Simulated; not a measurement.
# CaAlZn in the AlB2 type: lattice stability ahead of a resistivity run

Question: is the lattice of CaAlZn in the AlB2 type stable, and if so, what are its coupling constant and resistivity?

Main program and level: unnamed code; DFT PBE, scalar-relativistic, plane waves, PAW.

The structure was built from a prototype and need not be the compound's stable phase.

### Step 1. Starting point

Symmetry: P-6m2, No. 187, hexagonal system. Conventional cell: a = 4.356 Å, b = 4.356 Å, c = 4.574 Å, α = 90.00°, β = 90.00°, γ = 120.00°. Nearest to Ca lie 6 Zn at 3.40 Å and 6 Al at 3.40 Å. Nearest to Al lie 3 Zn at 2.52 Å and 6 Ca at 3.40 Å. Zn has 3 Al at 2.52 Å and 6 Ca at 3.40 Å nearest. Farther neighbours are not listed.

### Step 2. Relaxing cell and atoms

The structure is brought to rest under this functional.

File input.yaml:

```yaml
crystal:
  lattice:
    - [4.35618, 0.0, 0.0]
    - [-2.17809, 3.77256, 0.0]
    - [0.0, 0.0, 4.57399]
  atoms:
    - { symbol: Ca, position: [0.0, 0.0, 0.0] }
    - { symbol: Al, position: [0.33333333, 0.66666667, 0.5] }
    - { symbol: Zn, position: [0.66666667, 0.33333333, 0.5] }
kpoints:
  mp_grid: { grid: [9, 9, 6] }
hamiltonian:
  xc: pbe
scf:
  occupations: { method: gaussian, width: 0.1 }
output:
  forces: true
  stress: true
  eigenvalues: true
relax:
  adjacent_minimum: "off"
  f_tol: 0.005
  max_steps: 80
  cell: { stress_tol: 0.05 }
```

The run is started by

```sh
$ dft run input.yaml --threads 4 --pin off --max-ram 10240MiB --backend cpu --events-out ev --progress --plain --runs-dir out
```

Numbers of over 12 decimals in the logs are rounded to 6 here.

The program printed:

```text
Engine: dft, aarch64-unknown-linux-gnu
Pseudopotentials: kind: paw
Pseudopotential: Ca, paw, valence charge 10, recommended cutoff 420 eV (normal), Ca.paw
Pseudopotential: Al, paw, valence charge 3, recommended cutoff 420 eV (normal), Al.paw
Pseudopotential: Zn, paw, valence charge 12, recommended cutoff 420 eV (normal), Zn.paw
Functional definition: PBE
  parameter kappa = 0.804
  parameter beta = 0.066725
  exchange = pbe_x(kappa = kappa, mu = beta*pi^2/3)
  correlation = pbe_c(beta = beta)
Crystal: 3 atoms, lattice volume = 75.169 Å³
Basis set: ecut = 420 eV, 1509 PW (Γ), exchange–correlation on 60×60×64 points (8 copies of the dense FFT grid, shifted against one another)
Bands: 17, of which v1, the nominal top of the filled ones, is band 13 counted from 1 (12 counted from 0)
Symmetry: 12 space group operations
Space group: P-6m2 (ITA 187), of the structure as read, at distance tolerance 4.2e-5 Å
k-points: 48 of 486 (time reversal used)
Non-local potential: Ca, projectors of the file, l = 0: 3, l = 1: 2, l = 2: 2
Non-local potential: Al, projectors of the file, l = 0: 2, l = 1: 2, l = 2: 1
Non-local potential: Zn, projectors of the file, l = 0: 2, l = 1: 2, l = 2: 3, l = 3: 1
PAW form: soft (Blöchl's): semilocal exchange-correlation on the pseudo side does not see the compensation charge
PAW one-centre angular grid: Ca, 110 points (default); XC on 64 Gauss nodes
PAW one-centre angular grid: Al, 110 points (default); XC on 64 Gauss nodes
PAW one-centre angular grid: Zn, 590 points (default); XC on 64 Gauss nodes
Initial density: superposition of atomic densities (neutral atoms: chi_scale 0, normalization atom), corrected by the library's trained network
Initial wavefunctions: pseudopotential atomic-orbital guess
Functional: x = pbe(κ = 0.804, μ = 0.219515), c = pbe(β = 0.066725)
SCF iter   1: F=—  HF=-5674.002649 eV  |F-HF|=—  |Δ(HF+E_count)|=         —  Δρ=2.07e-3  dr2=9.57e-3  ethr=1.77e-3  ⟨swp⟩=6.7  Hψ=4686  notcnv=0
preconditioner: auto → Kerker (q_TF=auto, 2.271 Å⁻¹)  [metal: Δε(μ)=0.042 eV  Ē_g=7.919 eV  σ=0.100 eV  W_gap=0.23  n_scr=20 (ndim 8)  ℏωp=17.7 eV  f_vac=0.000  D(μ)=1.85/eV (n_scr^D=8)]
SCF iter   2: F=—  HF=-5674.001945 eV  |F-HF|=—  |Δ(HF+E_count)|=   7.05e-4  Δρ=1.38e-3  dr2=4.09e-3  ethr=3.83e-5  ⟨swp⟩=1.0  Hψ=1201  notcnv=0
SCF iter   3: F=—  HF=-5674.001078 eV  |F-HF|=—  |Δ(HF+E_count)|=   8.67e-4  Δρ=6.87e-4  dr2=5.08e-4  ethr=1.63e-5  ⟨swp⟩=2.6  Hψ=1120  notcnv=0
SCF iter   4: F=—  HF=-5674.001002 eV  |F-HF|=—  |Δ(HF+E_count)|=   7.60e-5  Δρ=5.02e-4  dr2=1.52e-4  ethr=2.03e-6  ⟨swp⟩=2.0  Hψ=1199  notcnv=0
SCF iter   5: F=—  HF=-5674.000931 eV  |F-HF|=—  |Δ(HF+E_count)|=   7.05e-5  Δρ=1.50e-4  dr2=1.62e-5  ethr=6.09e-7  ⟨swp⟩=2.0  Hψ=1095  notcnv=0
SCF iter   6: F=—  HF=-5674.000903 eV  |F-HF|=—  |Δ(HF+E_count)|=   2.78e-5  Δρ=2.72e-5  dr2=5.94e-7  ethr=6.49e-8  ⟨swp⟩=2.9  Hψ=1248  notcnv=0
SCF iter   7: F=-5674.000904 eV  HF=-5674.000904 eV  |F-HF|=1.67e-9  |Δ(HF+E_count)|=   1.95e-7  Δρ=5.15e-6  dr2=2.89e-8  ethr=4.00e-10  ⟨swp⟩=6.0  Hψ=3989  notcnv=0
SCF 1 converged in 7 iterations: F = -5674.000904 eV  dr2 = 2.89e-8
  greatest PAW one-centre occupation: 0.995 electrons in one spin orbital (limit 2), on the Ca atom at site 0 (counted from 0), in its partial waves of l = 0
relax step   1: F+E_penalty+E_count = -5674.00090368 eV  Δ(F+E_penalty+E_count) = +0.000e0 eV  max|allowed force component| = 1.409e-16 eV/Å  Δτ_max = 0.0000 Å  P = -1.338 GPa  Ω = 75.169 Å³  (7 SCF iters, dr2 threshold 1.00e-7 eV, accepted)
Crystal: 3 atoms, lattice volume = 72.253 Å³
Basis set: ecut = 420 eV, 1461 PW (Γ), exchange–correlation on 60×60×64 points (8 copies of the dense FFT grid, shifted against one another)
Initial density: handed on by an earlier stage of this run
Initial wavefunctions: those handed on with the density
iter 1 solved again at ethr=3.43e-5 eV; its pass at ethr=3.10e-3 eV (dr2=8.58e-3 eV) is discarded
SCF iter   1: F=—  HF=-5674.087891 eV  |F-HF|=—  |Δ(HF+E_count)|=         —  Δρ=2.93e-3  dr2=8.93e-3  ethr=3.43e-5  ⟨swp⟩=1.9  Hψ=6268  notcnv=0
preconditioner: auto → Kerker (q_TF=auto, 2.286 Å⁻¹)  [metal: Δε(μ)=0.065 eV  Ē_g=7.871 eV  σ=0.100 eV  W_gap=0.34  n_scr=20 (ndim 8)  ℏωp=18.0 eV  f_vac=0.000  D(μ)=1.69/eV (n_scr^D=8)]
SCF iter   2: F=—  HF=-5674.086278 eV  |F-HF|=—  |Δ(HF+E_count)|=   1.61e-3  Δρ=1.54e-3  dr2=2.26e-3  ethr=3.43e-5  ⟨swp⟩=2.2  Hψ=1182  notcnv=0
SCF iter   3: F=—  HF=-5674.085806 eV  |F-HF|=—  |Δ(HF+E_count)|=   4.72e-4  Δρ=1.01e-3  dr2=1.26e-3  ethr=9.03e-6  ⟨swp⟩=2.0  Hψ=1108  notcnv=0
SCF iter   4: F=—  HF=-5674.085555 eV  |F-HF|=—  |Δ(HF+E_count)|=   2.51e-4  Δρ=3.15e-4  dr2=5.23e-5  ethr=5.05e-6  ⟨swp⟩=2.0  Hψ=1208  notcnv=0
SCF iter   5: F=—  HF=-5674.085502 eV  |F-HF|=—  |Δ(HF+E_count)|=   5.23e-5  Δρ=4.88e-5  dr2=2.50e-6  ethr=2.09e-7  ⟨swp⟩=2.4  Hψ=1402  notcnv=0
SCF iter   6: F=-5674.085502 eV  HF=-5674.085503 eV  |F-HF|=4.68e-8  |Δ(HF+E_count)|=   1.50e-7  Δρ=2.70e-5  dr2=2.79e-7  ethr=1.20e-9  ⟨swp⟩=6.0  Hψ=5335  notcnv=0
SCF 2 converged in 6 iterations: F = -5674.085502 eV  dr2 = 2.79e-7
relax step   2: F+E_penalty+E_count = -5674.08550248 eV  Δ(F+E_penalty+E_count) = -8.460e-2 eV  max|allowed force component| = 5.508e-17 eV/Å  Δτ_max = 0.0000 Å  P = -0.451 GPa  Ω = 72.253 Å³  energy of the carried Pulay correction = +5.827e-4 eV  (6 SCF iters, dr2 threshold 3.00e-7 eV, accepted)
Crystal: 3 atoms, lattice volume = 70.901 Å³
Basis set: ecut = 420 eV, 1387 PW (Γ), exchange–correlation on 60×60×64 points (8 copies of the dense FFT grid, shifted against one another)
iter 1 solved again at ethr=1.51e-5 eV; its pass at ethr=3.10e-3 eV (dr2=3.78e-3 eV) is discarded
SCF iter   1: F=—  HF=-5674.155198 eV  |F-HF|=—  |Δ(HF+E_count)|=         —  Δρ=2.00e-3  dr2=3.86e-3  ethr=1.51e-5  ⟨swp⟩=3.0  Hψ=7278  notcnv=0
preconditioner: auto → Kerker (q_TF=auto, 2.293 Å⁻¹)  [metal: Δε(μ)=0.056 eV  Ē_g=7.942 eV  σ=0.100 eV  W_gap=0.30  n_scr=20 (ndim 8)  ℏωp=18.2 eV  f_vac=0.000  D(μ)=1.54/eV (n_scr^D=8)]
SCF iter   2: F=—  HF=-5674.154908 eV  |F-HF|=—  |Δ(HF+E_count)|=   2.90e-4  Δρ=1.34e-3  dr2=1.75e-3  ethr=1.51e-5  ⟨swp⟩=1.1  Hψ=831  notcnv=0
SCF iter   3: F=—  HF=-5674.154890 eV  |F-HF|=—  |Δ(HF+E_count)|=   1.76e-5  Δρ=5.08e-4  dr2=1.04e-4  ethr=7.02e-6  ⟨swp⟩=2.1  Hψ=1295  notcnv=0
SCF iter   4: F=—  HF=-5674.154782 eV  |F-HF|=—  |Δ(HF+E_count)|=   1.08e-4  Δρ=2.51e-4  dr2=3.15e-5  ethr=4.16e-7  ⟨swp⟩=3.0  Hψ=1591  notcnv=0
SCF iter   5: F=—  HF=-5674.154776 eV  |F-HF|=—  |Δ(HF+E_count)|=   6.38e-6  Δρ=6.97e-5  dr2=5.11e-6  ethr=1.26e-7  ⟨swp⟩=2.0  Hψ=1390  notcnv=0
SCF iter   6: F=—  HF=-5674.154775 eV  |F-HF|=—  |Δ(HF+E_count)|=   7.26e-7  Δρ=3.44e-5  dr2=1.04e-6  ethr=2.05e-8  ⟨swp⟩=2.6  Hψ=1352  notcnv=0
SCF iter   7: F=-5674.154775 eV  HF=-5674.154775 eV  |F-HF|=1.71e-7  |Δ(HF+E_count)|=   4.34e-8  Δρ=1.53e-5  dr2=2.00e-7  ethr=1.20e-9  ⟨swp⟩=7.6  Hψ=4890  notcnv=0
SCF 3 converged in 7 iterations: F = -5674.154775 eV  dr2 = 2.00e-7
relax step   3: F+E_penalty+E_count = -5674.15477504 eV  Δ(F+E_penalty+E_count) = -6.927e-2 eV  max|allowed force component| = 2.944e-16 eV/Å  Δτ_max = 0.0000 Å  P = -0.635 GPa  Ω = 70.901 Å³  energy of the carried Pulay correction = +8.720e-4 eV  (7 SCF iters, dr2 threshold 3.00e-7 eV, accepted)
[...]
relax step   4: F+E_penalty+E_count = -5674.20660866 eV  Δ(F+E_penalty+E_count) = -5.183e-2 eV  max|allowed force component| = 5.570e-17 eV/Å  Δτ_max = 0.0000 Å  P = +0.256 GPa  Ω = 68.084 Å³  energy of the carried Pulay correction = +1.467e-3 eV  (7 SCF iters, dr2 threshold 3.00e-7 eV, accepted)
[...]
relax step   5: F+E_penalty+E_count = -5674.27132318 eV  Δ(F+E_penalty+E_count) = -6.471e-2 eV  max|allowed force component| = 6.240e-17 eV/Å  Δτ_max = 0.0000 Å  P = -0.347 GPa  Ω = 67.025 Å³  energy of the carried Pulay correction = +1.711e-3 eV  (6 SCF iters, dr2 threshold 3.00e-7 eV, accepted)
[...]
relax step   6: F+E_penalty+E_count = -5674.27335659 eV  Δ(F+E_penalty+E_count) = -2.033e-3 eV  max|allowed force component| = 5.204e-17 eV/Å  Δτ_max = 0.0000 Å  P = +0.461 GPa  Ω = 64.499 Å³  energy of the carried Pulay correction = +2.275e-3 eV  (6 SCF iters, dr2 threshold 3.00e-7 eV, accepted)
[...]
relax step   7: F+E_penalty+E_count = -5674.28535443 eV  Δ(F+E_penalty+E_count) = -1.200e-2 eV  max|allowed force component| = 5.378e-17 eV/Å  Δτ_max = 0.0000 Å  P = -0.025 GPa  Ω = 65.590 Å³  energy of the carried Pulay correction = +2.031e-3 eV  (6 SCF iters, dr2 threshold 3.00e-7 eV, accepted)
[...]
relax step   8: F+E_penalty+E_count = -5674.28617607 eV  Δ(F+E_penalty+E_count) = -8.216e-4 eV  max|allowed force component| = 9.946e-17 eV/Å  Δτ_max = 0.0000 Å  P = +0.135 GPa  Ω = 65.568 Å³  energy of the carried Pulay correction = +2.033e-3 eV  (4 SCF iters, dr2 threshold 3.00e-7 eV, accepted)
[...]
relax step   9: F+E_penalty+E_count = -5674.28621586 eV  Δ(F+E_penalty+E_count) = -3.979e-5 eV  max|allowed force component| = 1.498e-16 eV/Å  Δτ_max = 0.0000 Å  P = +0.009 GPa  Ω = 65.729 Å³  energy of the carried Pulay correction = +1.998e-3 eV  (4 SCF iters, dr2 threshold 6.37e-8 eV, accepted)
Basis set: ecut = 420 eV, 1313 PW (Γ), exchange–correlation on 64×64×48 points (8 copies of the dense FFT grid, shifted against one another)
Initial wavefunctions: pseudopotential atomic-orbital guess (no wavefunctions were taken with the density)
iter 1 solved again at ethr=3.38e-7 eV; its pass at ethr=3.10e-3 eV (dr2=8.45e-5 eV) is discarded
SCF iter   1: F=—  HF=-5674.285877 eV  |F-HF|=—  |Δ(HF+E_count)|=         —  Δρ=4.60e-4  dr2=4.95e-6  ethr=3.38e-7  ⟨swp⟩=2.7  Hψ=6540  notcnv=0
preconditioner: auto → none  [metal: Δε(μ)=0.084 eV  Ē_g=12.344 eV  σ=0.100 eV  W_gap=0.42  n_scr=8 (ndim 8)  ℏωp=22.0 eV  f_vac=0.000  D(μ)=0.76/eV (n_scr^D=0)]
SCF iter   2: F=—  HF=-5674.286352 eV  |F-HF|=—  |Δ(HF+E_count)|=   4.75e-4  Δρ=2.54e-4  dr2=5.16e-6  ethr=1.98e-8  ⟨swp⟩=2.0  Hψ=1215  notcnv=0
SCF iter   3: F=—  HF=-5674.286481 eV  |F-HF|=—  |Δ(HF+E_count)|=   1.29e-4  Δρ=9.63e-5  dr2=1.65e-6  ethr=1.98e-8  ⟨swp⟩=2.0  Hψ=1220  notcnv=0
SCF iter   4: F=—  HF=-5674.286501 eV  |F-HF|=—  |Δ(HF+E_count)|=   2.01e-5  Δρ=1.34e-5  dr2=2.09e-8  ethr=6.58e-9  ⟨swp⟩=2.0  Hψ=1221  notcnv=0
SCF iter   5: F=—  HF=-5674.286501 eV  |F-HF|=—  |Δ(HF+E_count)|=   3.74e-7  Δρ=4.40e-6  dr2=1.07e-9  ethr=8.35e-11  ⟨swp⟩=2.2  Hψ=1159  notcnv=0
SCF iter   6: F=—  HF=-5674.286502 eV  |F-HF|=—  |Δ(HF+E_count)|=   4.94e-8  Δρ=5.48e-7  dr2=6.99e-11  ethr=4.29e-12  ⟨swp⟩=2.4  Hψ=1324  notcnv=0
SCF iter   7: F=-5674.286502 eV  HF=-5674.286502 eV  |F-HF|=3.64e-12  |Δ(HF+E_count)|=  5.06e-10  Δρ=8.01e-8  dr2=3.73e-12  ethr=1.00e-12  ⟨swp⟩=5.1  Hψ=3374  notcnv=0
SCF 10 converged in 7 iterations: F = -5674.286502 eV  dr2 = 3.73e-12
relax step  10: F+E_penalty+E_count = -5674.28650154 eV  Δ(F+E_penalty+E_count) = -2.857e-4 eV  max|allowed force component| = 1.629e-16 eV/Å  Δτ_max = 0.0000 Å  P = +0.016 GPa  Ω = 65.729 Å³  stress off target by 3.31e-2 GPa  SCF on the basis re-selected at this cell (its energy is not comparable with the rows above)  (7 SCF iters)
basis re-selected at this cell: Δ(F+E_penalty+E_count) = -2.857e-4 eV, ΔP = +0.008 GPa vs the last step (what re-selecting the basis moved, of the pressure what is left beyond the Pulay correction that the steps carried, after the strain that the cell walked since its last selection, with what the two solves' SCF thresholds leave and, on support functions, any second-order correction that the steps lacked; it is no measure of the basis error at this ecutwfc). The dense FFT grid was sized anew with the basis: this SCF ran on 32×32×24 points, the steps before it on 30×30×32, so part of this shift can come from that change (see relax.cell in the input reference). [rest of the remark cut]
SCF converged after 7 iterations
Free energy (F): -5674.286502 eV
Harris-Foulkes:  -5674.286502 eV  (|F-HF|=3.64e-12)
Internal energy: -5674.282716 eV  (E = F + TS)
E sigma→0 (E₀):  -5674.284609 eV
Entropy (-TS):   -0.003786 eV (-1.262 meV/atom)
Fermi energy:    7.351073 eV
--- Per-component energies (eV) ---
  E_band       = -119.147101
  E_kinetic    = 430.686418
  E_local      = -2690.160658  (includes V_loc(G=0)·N_el)
  E_nonlocal   = 682.903430
  E_hartree    = 1083.256321
  E_xc         = -314.171657
  E_vxc        = -252.011072  (∫ρ·V_xc dr)
  E_paw        = -3148.822857  (= ΣΔE_a)
  E_vpaw       = -457.077475  (= ΣTr[D̂ρ^β])
  E_aug_tail   = -0.000375  (compensation charges beyond the density's cutoff)
  E_ewald      = -1717.973338
  E_smearing   = -0.003786  (= −TS)
  E_closure    = 0.000000  (closes the sum)
  Σ components = -5674.286502   (vs F -5674.286502, Δ=0.00e0)
--- Forces (eV/Å), atoms counted from 1 ---
  atom   1  Ca    -0.00000000     0.00000000    -0.00000000
  atom   2  Al    -0.00000000     0.00000000    -0.00000000
  atom   3  Zn     0.00000000    -0.00000000     0.00000000
  max |Σ_I F_I| component: 6.65e-17 eV/Å
--- Stress (GPa, compression-positive) ---
        0.033051      -0.000000       0.000000
       -0.000000       0.033051       0.000000
        0.000000       0.000000      -0.016860
  P = ⅓ Tr σ = 0.0164 GPa (0.164 kbar)
--- Band table (eV; the first three rows and the last of 48) ---
  k-point 0: bands = [... 9 lower, 0.4327, 6.9697, 6.9697, 8.2510, 8.9527, 10.3893, 10.3893, 10.7625]
  k-point 1: bands = [... 9 lower, 0.4612, 7.2731, 7.2731, 7.6393, 8.8601, 9.6888, 9.6888, 10.5033]
  k-point 2: bands = [... 9 lower, 1.0937, 5.4403, 8.1464, 8.1464, 8.9462, 8.9462, 9.6968, 11.3639]
  k-point 47: bands = [... 9 lower, 3.4987, 3.6927, 6.2265, 6.2652, 6.9241, 9.8998, 11.4233, 11.7927]
--- Relaxed structure (9 steps of the walk, 9 accepted, 1 SCFs on fresh bases) ---
  F+E_penalty+E_count = -5674.28650154 eV   max|allowed force component| = 1.629e-16 eV/Å   (the final SCF, on the basis selected at the relaxed cell)
  cell:  # Å, volume = 65.7288 Å³
    - [4.613437, 1.428068781066057e-17, 1.300394309398265e-17]
    - [-2.306718, 3.995353, -6.501971546991323e-18]
    - [1.3654147836658264e-17, 0, 3.565955]
  atoms:
    - { symbol: Ca, position: [0, 0, 0] }
    - { symbol: Al, position: [0.333333, 0.666667, 0.500000] }
    - { symbol: Zn, position: [0.666667, 0.333333, 0.500000] }
```

Elapsed: 21 s, on 4 threads of Arm Neoverse V2, shared host; peak memory 0.45 GiB; 79 s of CPU time.

Relaxation path:

```
step  energy less that of the first step (eV)  largest force component (eV/Å)  pressure (GPa)  volume (Å³)
   1                                   0.0000                          0.0000           -1.34        75.17
   2                                  -0.0846                          0.0000           -0.45        72.25
   3                                  -0.1539                          0.0000           -0.63        70.90
   4                                  -0.2057                          0.0000            0.26        68.08
   5                                  -0.2704                          0.0000           -0.35        67.03
   6                                  -0.2725                          0.0000            0.46        64.50
   7                                  -0.2844                          0.0000           -0.03        65.59
   8                                  -0.2853                          0.0000            0.14        65.57
   9                                  -0.2853                          0.0000            0.01        65.73
 10*                                  -0.2856                          0.0000            0.02        65.73
```

Relaxation steps marked * repeat the geometry before them on a plane-wave basis chosen anew for their cell, so energy and pressure can jump there.

The run keeps the 12 symmetry operations that it works with, so distortions that break them were not tested.

```
     cell as run  before  after   change
           a (Å)   4.356  4.613   +5.9 %
           b (Å)   4.356  4.613   +5.9 %
           c (Å)   4.574  3.566  -22.0 %
volume (Å³/atom)   25.06  21.91  -12.6 %
```

The relaxed structure:

```cif
data_structure
_symmetry_space_group_name_H-M 'P 1'
_symmetry_Int_Tables_number 1
_cell_length_a 4.6134
_cell_length_b 4.6134
_cell_length_c 3.5660
_cell_angle_alpha 90.000
_cell_angle_beta 90.000
_cell_angle_gamma 120.000
_cell_volume 65.73
loop_
_atom_site_label
_atom_site_type_symbol
_atom_site_fract_x
_atom_site_fract_y
_atom_site_fract_z
_atom_site_occupancy
Ca1 Ca 0.00000 0.00000 0.00000 1
Al2 Al 0.33333 0.66667 0.50000 1
Zn3 Zn 0.66667 0.33333 0.50000 1
```

This step gave:

```
pressure          : 0.01641 GPa
volume per atom   : 21.91 Å³/atom
metallic on mesh  : yes
gap on the k-mesh : 0 eV
```

The largest force is now zero by symmetry and the largest stress component 0.033 GPa.

### Step 3. Relaxation

The relaxation is repeated from the new cell as a check.

input.yaml, the sections that differ from step 2:

```yaml
crystal:
  lattice:
    - [4.6134365327, 0.0, 0.0]
    - [-2.3067182664, 3.9953532361, 0.0]
    - [0.0, 0.0, 3.5659551673]
  atoms:
    - { symbol: Ca, position: [0.0, 0.0, 0.0] }
    - { symbol: Al, position: [0.3333333333, 0.6666666667, 0.5] }
    - { symbol: Zn, position: [0.6666666667, 0.3333333333, 0.5] }
kpoints:
  mp_grid: { grid: [9, 9, 8] }
# hamiltonian, scf, output, relax: as in step 2
```

The program printed:

```text
[the first part of the log is left out]
  E_vxc        = -251.913032  (∫ρ·V_xc dr)
  E_paw        = -3148.670312  (= ΣΔE_a)
  E_vpaw       = -456.820881  (= ΣTr[D̂ρ^β])
  E_aug_tail   = -0.000374  (compensation charges beyond the density's cutoff)
  E_ewald      = -1711.304815
  E_smearing   = -0.010821  (= −TS)
  E_closure    = -0.000000  (closes the sum)
  Σ components = -5674.243574   (vs F -5674.243574, Δ=0.00e0)
[...]
--- Stress (GPa, compression-positive) ---
       -0.038831      -0.000000      -0.000000
       -0.000000      -0.038831      -0.000000
       -0.000000      -0.000000      -0.019944
  P = ⅓ Tr σ = -0.0325 GPa (-0.325 kbar)
--- Band table (eV; the first three rows and the last of 60) ---
[...]
--- Relaxed structure (4 steps of the walk, 4 accepted, 1 SCFs on fresh bases) ---
[...]
cell:  # Å, volume = 66.5209 Å³
    - [4.582996, 2.8677103989189716e-11, 0]
    - [-2.291498, 3.968991, 0]
    - [0, 0.0, 3.657032]
  atoms:
    - { symbol: Ca, position: [0, 0, 0] }
    - { symbol: Al, position: [0.333333, 0.666667, 0.500000] }
    - { symbol: Zn, position: [0.666667, 0.333333, 0.500000] }
```

Wall time 9.1 s (4 threads); peak memory 0.44 GiB.

The steps of the relaxation:

```
step  energy less that of the first step (eV)  largest force component (eV/Å)  pressure (GPa)  volume (Å³)
   1                                   0.0000                          0.0000            0.12        65.73
   2                                  -0.0032                          0.0000           -0.02        66.20
   3                                  -0.0042                          0.0000            0.07        66.34
   4                                  -0.0042                          0.0000           -0.03        66.52
   5                                  -0.0044                          0.0000           -0.03        66.52
```

The log counts 1 steps on a newly chosen plane-wave basis, not all of them marked here; energy and pressure can jump at such steps.

```
conventional cell, symmetrised  before  after  change
                         a (Å)   4.613  4.583  -0.7 %
                         b (Å)   4.613  4.583  -0.7 %
                         c (Å)   3.566  3.657  +2.6 %
              volume (Å³/atom)   21.91  22.17  +1.2 %
```

The relaxed structure:

```xyz
3
Lattice="4.5830 0.0000 0.0000 -2.2915 3.9690 0.0000 0.0000 0.0000 3.6570" Properties=species:S:1:pos:R:3 pbc="T T T"
Ca    0.0000    0.0000    0.0000
Al    0.0000    2.6460    1.8285
Zn    2.2915    1.3230    1.8285
```

Numbers from this step:

```yaml
pressure: -0.03254 GPa
volume_per_atom: 22.17 Å³/atom
```

The largest force is now zero by symmetry and the largest stress component 0.039 GPa.

(Continued in part 2 of 3.)

[Logs are printed without paths, hosts, clocks, repeated set-up lines and the standing remarks that a program may print on its own settings, such as how far it seeks lower states.]

[Hosts, paths, dates, database ids (printed as entryN), source tags and the programs' standing remarks are cut or masked in the printed files.]
